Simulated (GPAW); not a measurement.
# STM contrast on 1T-SbSeBr monolayer, part 2 of 2

What would a tunnelling microscope show on 1T-SbSeBr monolayer?

GPAW 26.7.0; GPAW, PAW setups; layer in a repeated cell with vacuum, relaxation of atoms and in-plane cell (the session's first sound run).

So far. Step 2 (Relaxation): The relaxation lowered the energy of the cell by 0.357 eV (energies extrapolated to zero smearing; the optimiser's log prints free energies). The largest force left on a free atom is 0.011 eV/Å.

## Step 3: The slab's potential (continued)

Level of this step: GPAW, PAW setups; slab in vacuum (GPAW).

Local density of states summed over the bias window over a1 and a2. Sample bias 1.5 V, constant height 4.0 Å over the top atom.

Ten even steps from '_' (5.39 × 1e-6 arbitrary) to '@' (7.13 × 1e-6 arbitrary):
```
____..::----==++++++++++++==----::..____
__..::::--==++**********++==--::::..____
..::::--==++**########**++==--::::......
::----==++**##%%%%%%##**++==----::......
::--==++**##%%@@@@%%##**++==--::........
--==++**##%%@@@@@@%%##**++==--::......::
--++**##%%@@@@@@@@%%##**++--::::....::::
==++**##%%@@@@@@%%##**++==--::......::--
==++**##%%%%%%%%##**++==--::::....::::--
==++**##########**++====--::......::--==
==++************++====--::........::--==
==++++++++++++++==----::..........::----
--============----::::............::::--
--------------::::::..............::::::
::--::::--::::::....................::::
::::::::::..............................
..................::::::::::::..........
______........::::::------::::::........
______......::::----====----::::......__
______..::::----==========----::::..____
```
Columns: a1 from 0 to 0.95; rows upwards: a2 from 0 to 0.95.

The layer is gapped, so the Fermi level lies somewhere inside the gap, set by smearing and numerics, and these work functions are no property of the material; the band edges below the vacuum level are. The potential is flat to 5.8e-5 eV/Å where it is read, so the vacuum is wide enough.

## Step 4: A changed run

One more run, with changed settings.

run.py reads:

```python
import json
import numpy as np
from ase import Atoms
from gpaw import GPAW, PW

slab = Atoms(
    ['Br', 'Sb', 'Se'],
    positions=[
        [2.03688, 1.17599, 8.00000],
        [0.00000, 0.00000, 9.88844],
        [-0.00000, 2.35198, 11.41798]],
    cell=[[4.07376, 0.0, 0.0], [-2.03688, 3.52797, 0.0], [0.0, 0.0, 19.418]],
    pbc=[True, True, False])

slab.calc = GPAW(mode=PW(400), xc='PBE', kpts={'size': (9, 9, 1), 'gamma': True},
                 occupations={'name': 'fermi-dirac', 'width': 1.0}, nbands='160%',
                 convergence={'density': 1e-05}, maxiter=100,
                 poissonsolver={'dipolelayer': 'xy'},
                 symmetry={'tolerance': 1e-3}, txt='slab.txt')
result = {}
energy = slab.get_potential_energy()
fermi = slab.calc.get_fermi_level()
v = slab.calc.get_electrostatic_potential().mean((0, 1)) - fermi
n = slab.calc.get_pseudo_density().mean((0, 1))
L = slab.cell[2, 2]
z = np.arange(len(v)) * L / len(v)
low, high = slab.positions[:, 2].min(), slab.positions[:, 2].max()
below, above = np.interp([low - 5.8, high + 5.8], z, v)
slopes = [np.interp(x, z, np.gradient(v, z)) for x in (low - 5.8, high + 5.8)]
eps = np.array([[slab.calc.get_eigenvalues(k, s) for k in range(len(slab.calc.get_ibz_k_points()))]
                for s in range(slab.calc.get_number_of_spins())]) - fermi
top, bottom = eps[eps < 0].max(), eps[eps > 0].min()
dipole = slab.get_dipole_moment()[2]
print(f'energy {energy:.4f} eV, Fermi level {fermi:.4f} eV, dipole {dipole:.5f} e A')
print(f'potential 5.8 A off the faces, from the Fermi level: lower {below:.4f} eV, upper {above:.4f} eV')
print(f'slope of the potential there: lower {slopes[0]:.5f}, upper {slopes[1]:.5f} eV/A')
print(f'nearest levels on the mesh: {top:.4f} and {bottom:.4f} eV')
print('magnetic moment', round(slab.get_magnetic_moment(), 3))
result.update(energy=energy, fermi=fermi, dipole=dipole, below=below, above=above, slopes=slopes, edges=[top, bottom],
              z=z.tolist(), v=v.tolist(), n=n.tolist(), positions=slab.positions.tolist(),
              forces=slab.get_forces(apply_constraint=False).tolist(), moments=slab.get_magnetic_moments().tolist())
json.dump(result, open('result.json', 'w'))
```

Started as:

```bash
$ OMP_NUM_THREADS=1 OPENBLAS_NUM_THREADS=1 python run.py
```

What it wrote:

```text
energy -9.9934 eV, Fermi level -2.0697 eV, dipole 0.01191 e A
potential 5.8 A off the faces, from the Fermi level: lower 5.4065 eV, upper 5.2557 eV
slope of the potential there: lower -0.02582, upper 0.02938 eV/A
nearest levels on the mesh: -1.0070 and 0.3320 eV
magnetic moment 0.0
```

The job ended after 28 s (1 thread of Arm Neoverse V1, shared host; peak memory 0.22 GiB).

The run finished. A setting was moved off its sound value on purpose, so it serves as a test and not as the result.

The fault put into the input: a smearing of electronvolts (width = 1.0).

Side by side:

```
                     quantity  this run  sound run  difference
dipole along the normal (e·Å)  0.011915   0.038818     -0.0269
```

The two runs differ clearly in the dipole along the normal: 0.0119 e·Å against 0.0388 e·Å.

## Step 5: Results

| Property | Result |
| --- | --- |
| work function, upper and lower face (Fermi level placed in the gap by the smearing) | 5.107 and 5.594 eV |
| ionisation energy from the upper face (highest filled level on the mesh) | 5.75 eV |
| electron affinity from the upper face (lowest empty Kohn-Sham level on the mesh) | 4.56 eV |
| dipole along the normal | 0.0388 e Å |
| corrugation at -2 V | 0.309 Å |
| corrugation at -1 V | 0.326 Å |
| corrugation at 1.5 V | 0.132 Å |

The corrugation at constant current is largest at -1 V, where the tip height varies by 0.33 Å over the cell. Negative sample bias images filled states, positive bias empty ones. The two faces differ by 0.49 eV, the step that the slab's dipole makes (e p/(ε0 A) gives 0.49 eV), so the dipole layer is needed. The levels nearest the Fermi level on the mesh lie 1.19 eV apart, so the slab is gapped there: the smearing puts the Fermi level inside the gap, and from either face the ionisation energy is the work function plus 0.64 eV. Both are Kohn-Sham levels on the mesh, and semilocal gaps are too small, so the affinity tends to come out too large and the ionisation energy too small. The images are of Tersoff-Hamann type: an s-wave tip, no tip-sample forces, heights closer than in a microscope. With elements this heavy, spin-orbit coupling can move band edges by tenths of an eV. The relaxation of atoms and cell ran in a fully periodic cell without the dipole layer, so the atoms of this polar layer felt a small spurious field. Biases count from a Fermi level whose place in the gap is arbitrary, so only their reach past the band edges has a meaning. The layer's cell and atoms come from the relaxation; spin-orbit coupling and temperature are left out.

[Logs are printed without paths, hosts, clocks, repeated set-up lines and the standing remarks that a program may print on its own settings, such as how far it seeks lower states.]

[Hosts, paths, dates, database ids (printed as entryN), source tags and the programs' standing remarks are cut or masked in the printed files.]
